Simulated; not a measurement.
**AlAs (model cell, started as CsCl type): a soft mode frozen in**

Aim: this structure of AlAs (model cell, started as CsCl type) is to be tested for unstable modes, and one is followed downhill.

Method: DFT PBE, scalar-relativistic, plane waves, PAW; PAW set soft_1.

The structure was built from a prototype and need not be the compound's stable phase.

## Step 1: The structure

The structure is cubic, space group Pm-3m (No. 221). The conventional cell has a = 3.289 Å, b = 3.289 Å, c = 3.289 Å, α = 90.00°, β = 90.00°, γ = 90.00°. Al has 8 As at 2.85 Å nearest. As has 8 Al at 2.85 Å nearest. Farther neighbours are not listed.

## Step 2: The dispersion

The cell comes from relaxations at this level that are not shown. Stability and thermal properties need the whole zone. Linear response on a 4×4×4 q mesh gives force constants as far as a supercell of that size would.

The input, input.yaml:

```yaml
crystal:
  lattice:
    - [3.2886624373, 0.0, 0.0]
    - [0.0, 3.2886624373, 0.0]
    - [0.0, 0.0, 3.2886624373]
  atoms:
    - { symbol: Al, position: [0.0, 0.0, 0.0] }
    - { symbol: As, position: [0.5, 0.5, 0.5] }
kpoints:
  mp_grid: { grid: [12, 12, 12] }
hamiltonian:
  xc: pbe
  pseudopotentials: { kind: paw, paw: { folder: soft_1 } }
scf:
  occupations: { method: methfessel_paxton, width: 0.2 }
output:
  eigenvalues: true
phonons:
  method: dfpt
  qmesh: [4, 4, 4]
  temperatures: { t_max: 1000, t_step: 50 }
  qpath:
    path:
      - [[0.0, 0.0, 0.0], [0.0, 0.5, 0.0], [0.5, 0.5, 0.0], [0.0, 0.0, 0.0], [0.5, 0.5, 0.5], [0.0, 0.5, 0.0]]
      - [[0.5, 0.5, 0.5], [0.5, 0.5, 0.0]]
    npoints: 10
```

Run with:

```
dft run input.yaml --threads 4 --pin off --max-ram 10240MiB --backend cpu --events-out ev --progress --plain --runs-dir out
```

Numbers of over 12 decimals in the logs are rounded to 6 here.

The log of the run:

```text
Engine: dft, x86_64-unknown-linux-gnu
Pseudopotentials: kind: paw
Pseudopotential: Al, paw, valence charge 3, recommended cutoff 420 eV (normal), soft_1/Al.paw
Pseudopotential: As, paw, valence charge 15, recommended cutoff 420 eV (normal), soft_1/As.paw
Functional definition: PBE
  parameter kappa = 0.804
  parameter beta = 0.066725
  exchange = pbe_x(kappa = kappa, mu = beta*pi^2/3)
  correlation = pbe_c(beta = beta)
Crystal: 2 atoms, lattice volume = 35.568 Å³
Basis set: ecut = 420 eV, 739 PW (Γ), exchange–correlation on 48×48×48 points (8 copies of the dense FFT grid, shifted against one another)
Bands: 13, of which v1, the nominal top of the filled ones, is band 9 counted from 1 (8 counted from 0)
Symmetry: 48 space group operations
k-points: 84 of 1728
Non-local potential: Al, projectors of the file, l = 0: 2, l = 1: 2, l = 2: 1
Non-local potential: As, projectors of the file, l = 0: 2, l = 1: 2, l = 2: 3, l = 3: 1
PAW form: soft (Blöchl's): semilocal exchange-correlation on the pseudo side does not see the compensation charge
PAW one-centre angular grid: Al, 110 points (default); XC on 64 Gauss nodes
PAW one-centre angular grid: As, 590 points (default); XC on 64 Gauss nodes
Initial density: superposition of atomic densities (chi_scale 0.1, normalization cell, long waves kept (reshape's long-wave potential 0.00 eV rms))
Initial wavefunctions: pseudopotential atomic-orbital guess
Functional: x = pbe(κ = 0.804, μ = 0.219515), c = pbe(β = 0.066725)
SCF iter   1: F=—  HF=-5393.396591 eV  |F-HF|=—  |Δ(HF+E_count)|=         —  Δρ=1.84e-2  dr2=1.13e-1  ethr=3.10e-3  ⟨swp⟩=5.1  Hψ=12709  notcnv=0  defer=1
automatic band count: the SCF goes on with 17 bands, as 13 were too few: the levels above may hold too much charge
preconditioner: auto → none  [metal: Δε(μ)=0.062 eV  Ē_g=13.396 eV  σ=0.200 eV  W_gap=0.25  n_scr=6 (ndim 8)  ℏωp=17.6 eV  f_vac=0.000  D(μ)=1.23/eV (n_scr^D=6)  sad-step TF]
SCF iter   2: F=—  HF=-5393.386699 eV  |F-HF|=—  |Δ(HF+E_count)|=   9.89e-3  S|Δr|=    0.00e0  Δρ=1.22e-2  dr2=5.39e-2  ethr=6.26e-4  ⟨swp⟩=1.8  Hψ=2232  notcnv=0  defer=143
SCF iter   3: F=—  HF=-5393.367057 eV  |F-HF|=—  |Δ(HF+E_count)|=   1.96e-2  S|Δr|=    0.00e0  Δρ=1.49e-3  dr2=1.26e-3  ethr=2.99e-4  ⟨swp⟩=2.6  Hψ=1869  notcnv=0  defer=143
SCF iter   4: F=—  HF=-5393.366770 eV  |F-HF|=—  |Δ(HF+E_count)|=   2.87e-4  S|Δr|=    0.00e0  Δρ=5.26e-4  dr2=8.55e-5  ethr=7.01e-6  ⟨swp⟩=2.3  Hψ=1653  notcnv=0  defer=143
SCF iter   5: F=—  HF=-5393.366775 eV  |F-HF|=—  |Δ(HF+E_count)|=   4.78e-6  S|Δr|=    0.00e0  Δρ=1.06e-4  dr2=2.00e-6  ethr=4.75e-7  ⟨swp⟩=2.0  Hψ=1980  notcnv=0  defer=143
SCF iter   6: F=—  HF=-5393.366774 eV  |F-HF|=—  |Δ(HF+E_count)|=   1.23e-6  S|Δr|=    0.00e0  Δρ=3.47e-5  dr2=4.84e-7  ethr=1.11e-8  ⟨swp⟩=2.0  Hψ=1996  notcnv=0  defer=144
SCF iter   7: F=—  HF=-5393.366774 eV  |F-HF|=—  |Δ(HF+E_count)|=   1.03e-7  S|Δr|=    0.00e0  Δρ=4.25e-6  dr2=5.46e-9  ethr=2.69e-9  ⟨swp⟩=2.0  Hψ=1937  notcnv=0  defer=144
SCF iter   8: F=-5393.366774 eV  HF=-5393.366774 eV  |F-HF|=9.09e-13  |Δ(HF+E_count)|=  5.23e-10  S|Δr|=    0.00e0  Δρ=1.75e-7  dr2=6.16e-12  ethr=1.00e-12  ⟨swp⟩=8.5  Hψ=8086  notcnv=0
SCF 1 converged in 8 iterations: F = -5393.366774 eV  dr2 = 6.16e-12
  greatest PAW one-centre occupation: 0.999 electrons in one spin orbital (limit 2), on the As atom at site 1 (counted from 0), in its partial waves of l = 2
Initial density: read from a saved state, or passed on in memory by an earlier SCF of this step, an earlier step, the calling program or the single point that the run made first
iter 1 solved again at ethr=4.64e-8 eV; its pass at ethr=3.10e-3 eV (dr2=8.36e-6 eV) is discarded
SCF iter   1: F=—  HF=-5393.366774 eV  |F-HF|=—  |Δ(HF+E_count)|=         —  Δρ=2.95e-7  dr2=1.54e-11  ethr=4.64e-8  ⟨swp⟩=3.0  Hψ=8750  notcnv=0
eigensolver tolerance schedule: the retry pair's looser diagonalisation over-reported the residual by 541816.47 of it (diagonalisation noise at an unbounded share of the residual, at the tolerance the schedule requests for it); recorded, not acted on — ethr = c·dr2/N_el stays at c = 1.0e-1
preconditioner: auto → none  [metal: Δε(μ)=0.049 eV  Ē_g=9.709 eV  σ=0.200 eV  W_gap=0.20  n_scr=6 (ndim 8)  ℏωp=17.6 eV  f_vac=0.000  D(μ)=1.23/eV (n_scr^D=6)]
SCF iter   2: F=—  HF=-5393.366774 eV  |F-HF|=—  |Δ(HF+E_count)|=   8.62e-8  S|Δr|=    0.00e0  Δρ=2.16e-7  dr2=2.78e-11  ethr=1.00e-12  ⟨swp⟩=2.9  Hψ=2201  notcnv=0
SCF iter   3: F=-5393.366774 eV  HF=-5393.366774 eV  |F-HF|=1.82e-12  |Δ(HF+E_count)|=  7.28e-12  S|Δr|=    0.00e0  Δρ=1.13e-7  dr2=5.86e-12  ethr=1.00e-12  ⟨swp⟩=2.0  Hψ=3117  notcnv=0
SCF 2 converged in 3 iterations: F = -5393.366774 eV  dr2 = 5.86e-12
phonons: the bands overlap, so this run is a metal and interpolates without the dipole-dipole term. If the crystal is really an insulator or semiconductor, its LO-TO splitting is missing
NSCF: frozen V_eff on 84 k-points
NSCF: frozen V_eff on 196 k-points
DFPT response loops at q = (0, 0, 0) (fractional): preconditioner auto → Kerker (q_TF=auto, 2.436 Å⁻¹) (partly filled bands, converged f_vac=0.000); β = 1.00, the filter's whole step (`scf.mixing.beta` (0.50) is not read by the response loops under this deck's `scf.mixing.preconditioner`; to damp them name `kerker` or `kerker_dos`, under which they read `scf.mixing.beta`, and type it under 1.00, their step now; both keys bind the ground state too); Broyden in place of MSR1
NSCF: frozen V_eff on 1176 k-points
DFPT response loops at q = (0, 0, 0.25) (fractional): mixed as the last ones told, above
NSCF: frozen V_eff on 686 k-points
DFPT response loops at q = (0, 0, -0.5) (fractional): mixed as the last ones told, above
NSCF: frozen V_eff on 2016 k-points
DFPT response loops at q = (0, 0.25, 0.25) (fractional): mixed as the last ones told, above
NSCF: frozen V_eff on 1176 k-points
DFPT response loops at q = (0, 0.25, -0.5) (fractional): mixed as the last ones told, above
NSCF: frozen V_eff on 686 k-points
DFPT response loops at q = (0, -0.5, -0.5) (fractional): mixed as the last ones told, above
NSCF: frozen V_eff on 1872 k-points
DFPT response loops at q = (0.25, 0.25, 0.25) (fractional): mixed as the last ones told, above
NSCF: frozen V_eff on 2016 k-points
DFPT response loops at q = (0.25, 0.25, -0.5) (fractional): mixed as the last ones told, above
NSCF: frozen V_eff on 1176 k-points
DFPT response loops at q = (0.25, -0.5, -0.5) (fractional): mixed as the last ones told, above
NSCF: frozen V_eff on 392 k-points
DFPT response loops at q = (-0.5, -0.5, -0.5) (fractional): mixed as the last ones told, above
SCF converged after 8 iterations
Stability not checked: this state was not tested for a lower state beside it, because cold or Methfessel-Paxton smearing, or corrected tetrahedra, fill the levels in a way that the test cannot read (fill_not_monotonic; see scf.lower_state_search)
Free energy (F): -5393.366774 eV
Harris-Foulkes:  -5393.366774 eV  (|F-HF|=9.09e-13)
Internal energy: -5393.365349 eV  (E = F + TS)
E sigma→0 (E₀):  -5393.366418 eV
Entropy (-TS):   -0.001425 eV (-0.712 meV/atom)
Fermi energy:    10.069525 eV
--- Per-component energies (eV) ---
  E_band       = -220.822227
  E_kinetic    = 118.864232
  E_local      = -2115.953533  (includes V_loc(G=0)·N_el)
  E_nonlocal   = -383.100888
  E_hartree    = 1189.008195
  E_xc         = -107.921322
  E_vxc        = -102.751989  (∫ρ·V_xc dr)
  E_paw        = -2482.724525  (= ΣΔE_a)
  E_vpaw       = -115.896548  (= ΣTr[D̂ρ^β])
  E_aug_tail   = -0.000014  (compensation charges beyond the density's cutoff)
  E_ewald      = -1611.537493
  E_smearing   = -0.001425  (= −TS)
  E_closure    = -0.000000  (closes the sum)
  Σ components = -5393.366774   (vs F -5393.366774, Δ=0.00e0)
--- Band table (eV; the first three rows and the last of 84) ---
  k-point 0: bands = [... 5 lower, -3.7836, 9.2892, 9.2892, 9.2892, 9.4619, 13.4018, 13.4018, 20.5074, ... 4 higher]
  k-point 1: bands = [... 5 lower, -3.7009, 7.8698, 9.3663, 9.3663, 10.3325, 13.4948, 14.1909, 19.9259, ... 4 higher]
  k-point 2: bands = [... 5 lower, -3.4570, 6.2069, 9.5925, 9.5925, 10.8792, 13.7738, 15.9629, 18.7072, ... 4 higher]
  k-point 83: bands = [... 5 lower, 1.2469, 6.6055, 6.6055, 6.6055, 9.3300, 9.3300, 9.3300, 9.9330, ... 4 higher]
--- Phonons (Γ-DFPT): 2 representative perturbations + reference (Σ response iterations 6) ---
  ASR residual: 7.461e-5 → 0.000e0 eV/Å²; symmetrization residual: 2.512e-6 eV/Å²
  ASR residual per site (eV/Å²): 1.34e-5 7.46e-5
  Γ frequencies (cm⁻¹): 0.00 0.00 0.00 121.07 121.07 121.07
--- Phonons (arbitrary-q DFPT): 10 irreducible q on the 4×4×4 mesh ---
  q = [0.0000, 0.0000, 0.0000] (star 1, of the zone-centre solve; hermiticity 4.70e-6, symmetrization 4.77e-11): -0.00 -0.00 -0.00 121.07 121.07 121.07
  q = [0.0000, 0.0000, 0.2500] (star 6, 4 solved perturbations in 1848 linear systems a pass and spin channel, the states on 588 of 1728 k-point pairs; hermiticity 3.03e-6, symmetrization 6.13e-12): -24.73 -24.73 79.07 110.33 110.33 132.02
  q = [0.0000, 0.0000, -0.5000] (star 3, 4 solved perturbations in 1078 linear systems a pass and spin channel, the states on 343 of 1728 k-point pairs; hermiticity 6.45e-14, symmetrization 7.12e-12): -66.40 -66.40 101.96 118.13 118.13 159.42
  q = [0.0000, 0.2500, 0.2500] (star 12, 4 solved perturbations in 3108 linear systems a pass and spin channel, the states on 1008 of 1728 k-point pairs; hermiticity 2.74e-6, symmetrization 1.71e-12): -25.66 19.83 42.04 103.29 142.36 152.59
  q = [0.0000, 0.2500, -0.5000] (star 12, 6 solved perturbations on 588 of 1728 k-point pairs; hermiticity 6.69e-7, symmetrization 1.46e-13): -118.30 -52.89 77.04 86.30 142.74 163.82
  q = [0.0000, -0.5000, -0.5000] (star 3, 4 solved perturbations in 1078 linear systems a pass and spin channel, the states on 343 of 1728 k-point pairs; hermiticity 3.96e-7, symmetrization 2.11e-13): -159.40 38.59 64.59 64.59 158.69 158.69
  q = [0.2500, 0.2500, 0.2500] (star 8, 2 solved perturbations on 936 of 1728 k-point pairs; hermiticity 1.11e-6, symmetrization 2.38e-12): -118.98 31.90 31.90 129.58 129.58 144.96
  q = [0.2500, 0.2500, -0.5000] (star 12, 4 solved perturbations in 3108 linear systems a pass and spin channel, the states on 1008 of 1728 k-point pairs; hermiticity 2.32e-7, symmetrization 6.13e-13): -75.54 42.37 66.67 133.14 148.82 172.44
  q = [0.2500, -0.5000, -0.5000] (star 6, 4 solved perturbations in 1848 linear systems a pass and spin channel, the states on 588 of 1728 k-point pairs; hermiticity 7.07e-7, symmetrization 2.16e-12): -84.44 80.60 80.60 127.12 156.64 156.64
  q = [-0.5000, -0.5000, -0.5000] (star 1, 2 solved perturbations on 196 of 1728 k-point pairs; hermiticity 1.02e-13, symmetrization 2.96e-11): 121.84 121.84 121.84 186.81 186.81 186.81
  sum rule: each row above includes the acoustic sum rule's correction from the zone centre's row sums; it moved no ω² by more than (0.52 cm⁻¹)²
  mesh force constants: q→R imaginary residual 3.25e-18; ASR residual 7.461e-5 → 0.000e0 eV/Å²; symmetrization residual 1.332e-15 eV/Å²
  interpolated dispersion: 62 rows × 6 modes
  density of states and harmonic sums: on the 20×20×20 q-mesh, interpolated from the force constants of a 4×4×4 supercell (no non-analytic term)
  largest difference from the sums on the solved wave vectors: F 2.54e-3 eV, S 6.10e-6 and C_V 3.55e-6 eV/K
  zero-point energy: 0.031417 eV/cell   skipped modes (ω ≤ 0): 354, of them read as no rigid motion or as one in doubt: 351 (1.302e0 modes/cell left out, lowest -159.40 cm⁻¹)   left out of the sums: 2.17e-1 of the cell's modes: C_V's classical limit lies that fraction below 3 k_B per atom; for a crystal, a wire or a layer, F and S can be off by more, and a phonons.interpolated_qmesh denser along its periods is the remedy for the sampling
```

It took 2 min on 4 threads of Intel Xeon Platinum 8488C (Sapphire Rapids), shared host; peak memory 1.5 GiB; 7.6 min of CPU time.

Reading the cycles: dr2 is the Hartree energy of the density residual (eV), the measure of convergence; HF is the Harris–Foulkes estimate of the energy, which meets the free energy F at convergence.

Numbers from this step:

```
volume per atom                                         : 17.78 Å³
gap on the k-mesh                                       : 0 eV
sum-rule residual before enforcement                    : 7.46e-5 eV/Å²
lowest frequency on the path                            : -159.4 cm⁻¹
point group                                             : m-3m
highest frequency on the path or at a solved wavevector : 186.8 cm⁻¹
highest optical mode at the zone centre (no LO-TO term) : 121.1 cm⁻¹
lowest optical zone-centre mode                         : 121.1 cm⁻¹
lowest mode on the q mesh (acoustic modes at Γ apart)   : -159.4 cm⁻¹
```

Frequencies (cm⁻¹) solved at each irreducible wavevector; negative means imaginary. Frequencies by wavevector, by row:

```tsv
q in reciprocal lattice units	star	mode 1	mode 2	mode 3	mode 4	mode 5	mode 6
0 0 0	1	0	0	0	121.1	121.1	121.1
0 0 0.25	6	-24.7	-24.7	79.1	110.3	110.3	132
0 0 -0.5	3	-66.4	-66.4	102	118.1	118.1	159.4
0 0.25 0.25	12	-25.7	19.8	42	103.3	142.4	152.6
0 0.25 -0.5	12	-118.3	-52.9	77	86.3	142.7	163.8
0 -0.5 -0.5	3	-159.4	38.6	64.6	64.6	158.7	158.7
0.25 0.25 0.25	8	-119	31.9	31.9	129.6	129.6	145
0.25 0.25 -0.5	12	-75.5	42.4	66.7	133.1	148.8	172.4
0.25 -0.5 -0.5	6	-84.4	80.6	80.6	127.1	156.6	156.6
-0.5 -0.5 -0.5	1	121.8	121.8	121.8	186.8	186.8	186.8
```

Interpolated from a 4×4×4 q mesh. The phonon branches at the labelled points (cm⁻¹):

```tsv
point	branch 1	branch 2	branch 3	branch 4	branch 5	branch 6
Γ	0	0	0	121	121	121
halfway	-25	-25	79	110	110	132
X	-66	-66	102	118	118	159
halfway	-118	-53	77	86	143	164
M	-159	39	65	65	159	159
halfway	-26	20	42	103	142	153
Γ	0	0	0	121	121	121
halfway	-119	32	32	130	130	145
R	122	122	122	187	187	187
halfway	-76	42	67	133	149	172
X	-66	-66	102	118	118	159
jump to R	122	122	122	187	187	187
halfway	-84	81	81	127	157	157
M	-159	39	65	65	159	159
```

The phonon branches as a text plot (rows in cm⁻¹):

```
    180 |                                    *****   *    *
    165 |       *************               *    **** **** **
    151 |     **    *** ******          ****      ***       *****
    136 |   **    **         **      ****          ****
    122 |***   ***             *********      ***     *****  *
    107 |  ****** *          ***             *  **       * *
     93 |    **  ***       **               *    **     *   *
     79 |   *      **     *                *      **   *   * **
     64 |            *****                  *      ****       ***
     50 |  *          * ***** ***    **  **       *             *
     35 | *          * *  *  ***   **  **           *
     21 |*                   *****
      6 |***                     ***
     -8 |
    -22 |   *              ***                       *      *
    -37 |    *      *
    -51 |     *                                    *  *
    -66 |      *****                 **    *           ***
    -80 |                  **                       *  *     *
    -94 |         *                                  **
   -109 |          *      *            * **
   -123 |                               *
   -138 |           **   *                                    *
   -152 |             ***                                      **
         Γ      X      M          Γ            R        X|R     M
```

Symmetry leaves 10 wavevectors to solve. The lowest mode among them, the acoustic zeros apart, lies at q = (0, -0.5, -0.5) and is imaginary, 159.4i cm⁻¹, so the energy falls along it.

## Step 3: The mode frozen in, largest atomic shift 0 Å

The mode followed lies at q = (0, -0.5, -0.5) with frequency 159.4i cm⁻¹, the softest among the wavevectors solved. At small amplitude the distorted cell has space group no. 129 by a symmetry search on the positions. The undistorted cell that holds it gives the zero of energy on the same k mesh.

System of this step: AlAs (model cell, started as CsCl type). It takes space group Pm-3m (No. 221, cubic). Conventional cell: a = 3.289 Å, b = 3.289 Å, c = 3.289 Å, α = 90.00°, β = 90.00°, γ = 90.00°. Nearest to Al lie 8 As at 2.85 Å. Nearest to As lie 8 Al at 2.85 Å. Farther neighbours are not listed.

input.yaml, the sections that differ from step 2:

```yaml
crystal:
  lattice:
    - [-3.2886624373, 0.0, 0.0]
    - [0.0, -3.2886624373, -3.2886624373]
    - [0.0, -3.2886624373, 3.2886624373]
  atoms:
    - { symbol: Al, position: [0.0, 0.5, 0.5] }
    - { symbol: Al, position: [0.0, 0.0, 0.0] }
    - { symbol: As, position: [0.5, 1.0, 0.5] }
    - { symbol: As, position: [0.5, 0.5, 0.0] }
kpoints:
  mp_grid: { grid: [12, 10, 10] }
output:
  forces: true
  stress: true
  eigenvalues: true
# hamiltonian, scf: as in step 2
# phonons: removed
```

The log of the run:

```text
[...]
Crystal: 4 atoms, lattice volume = 71.136 Å³
Basis set: ecut = 420 eV, 1419 PW (Γ), exchange–correlation on 48×64×64 points (8 copies of the dense FFT grid, shifted against one another)
Bands: 22, of which v1, the nominal top of the filled ones, is band 18 counted from 1 (17 counted from 0)
Symmetry: 32 space group operations
[...]
k-points: 147 of 1200
[...]
--- Band table (eV; the first three rows and the last of 147) ---
  k-point 0: bands = [... 14 lower, 6.3185, 9.2876, 9.2883, 9.2883, 9.4622, 12.4316, 13.4012, 13.4020]
  k-point 1: bands = [... 14 lower, 6.8010, 8.3088, 8.9607, 9.3433, 10.4132, 12.3291, 13.6094, 13.8462]
  k-point 2: bands = [... 14 lower, 7.3000, 7.8969, 8.2403, 9.5088, 11.3077, 12.0344, 14.2425, 14.9078]
  k-point 146: bands = [... 14 lower, 4.3956, 4.3956, 6.3182, 6.3182, 12.4330, 12.4330, 17.4129, 17.4129]
[key lines of the parts left out:]
SCF converged after 7 iterations
Free energy (F): -10786.748129 eV
Fermi energy:    10.057667 eV
P = ⅓ Tr σ = 0.0241 GPa (0.241 kbar)
```

Run time: 2 s. Hardware: 4 threads; peak memory 0.52 GiB; 7.2 s of CPU time.

This step gave:

| Quantity | Value |
| --- | --- |
| pressure | 0.02413 GPa |
| energy from the undistorted cell | 0 meV/atom |

The run ends at a pressure of 0.02 GPa.

## Step 4: The mode frozen in, largest atomic shift 0.6 Å

The atoms are moved along the unstable eigenvector, the largest shift by 0.6 Å, with the cell fixed.

input.yaml: that of step 3 with these lines changed.

```diff
@@ -8,4 +8,4 @@
     - { symbol: Al, position: [0.0, 0.0, 0.0] }
-    - { symbol: As, position: [0.5, 1.0, 0.5] }
-    - { symbol: As, position: [0.5, 0.5, 0.0] }
+    - { symbol: As, position: [0.3175550056, 1.0, 0.5] }
+    - { symbol: As, position: [0.6824449944, 0.5, 0.0] }
 kpoints:
```

The log of the run:

```text
[...]
Crystal: 4 atoms, lattice volume = 71.136 Å³
Basis set: ecut = 420 eV, 1419 PW (Γ), exchange–correlation on 48×64×64 points (8 copies of the dense FFT grid, shifted against one another)
Bands: 22, of which v1, the nominal top of the filled ones, is band 18 counted from 1 (17 counted from 0)
Symmetry: 16 space group operations
[...]
k-points: 147 of 1200
[...]
--- Band table (eV; the first three rows and the last of 147) ---
  k-point 0: bands = [... 14 lower, 6.2111, 8.6929, 8.6929, 9.4554, 10.5484, 11.2041, 13.2613, 13.7968]
  k-point 1: bands = [... 14 lower, 6.6748, 8.0091, 8.4269, 9.6959, 11.1423, 11.2224, 13.6143, 13.7551]
  k-point 2: bands = [... 14 lower, 7.0245, 7.7224, 7.8078, 9.9097, 11.2531, 12.3376, 13.6732, 14.4790]
  k-point 146: bands = [... 14 lower, 4.8196, 4.8196, 5.0475, 5.0475, 14.6450, 14.6450, 15.2142, 15.2142]
[key lines of the parts left out:]
SCF converged after 7 iterations
Free energy (F): -10787.448814 eV
Fermi energy:    10.022687 eV
P = ⅓ Tr σ = 4.6380 GPa (46.380 kbar)
```

Elapsed: 2.6 s, on 4 threads; peak memory 0.54 GiB.

Numbers from this step:

```
pressure                         : 4.638 GPa
energy from the undistorted cell : -174.9 meV/atom
```

The energy, extrapolated to zero smearing, is -174.93 meV/atom against the undistorted cell.

The run ends at a pressure of 4.64 GPa, with forces up to 0.17 eV/Å.

(Continued in part 2 of 3.)

[Logs are printed without paths, hosts, clocks, repeated set-up lines and the standing remarks that a program may print on its own settings, such as how far it seeks lower states.]

[Hosts, paths, dates, database ids (printed as entryN), source tags and the programs' standing remarks are cut or masked in the printed files.]
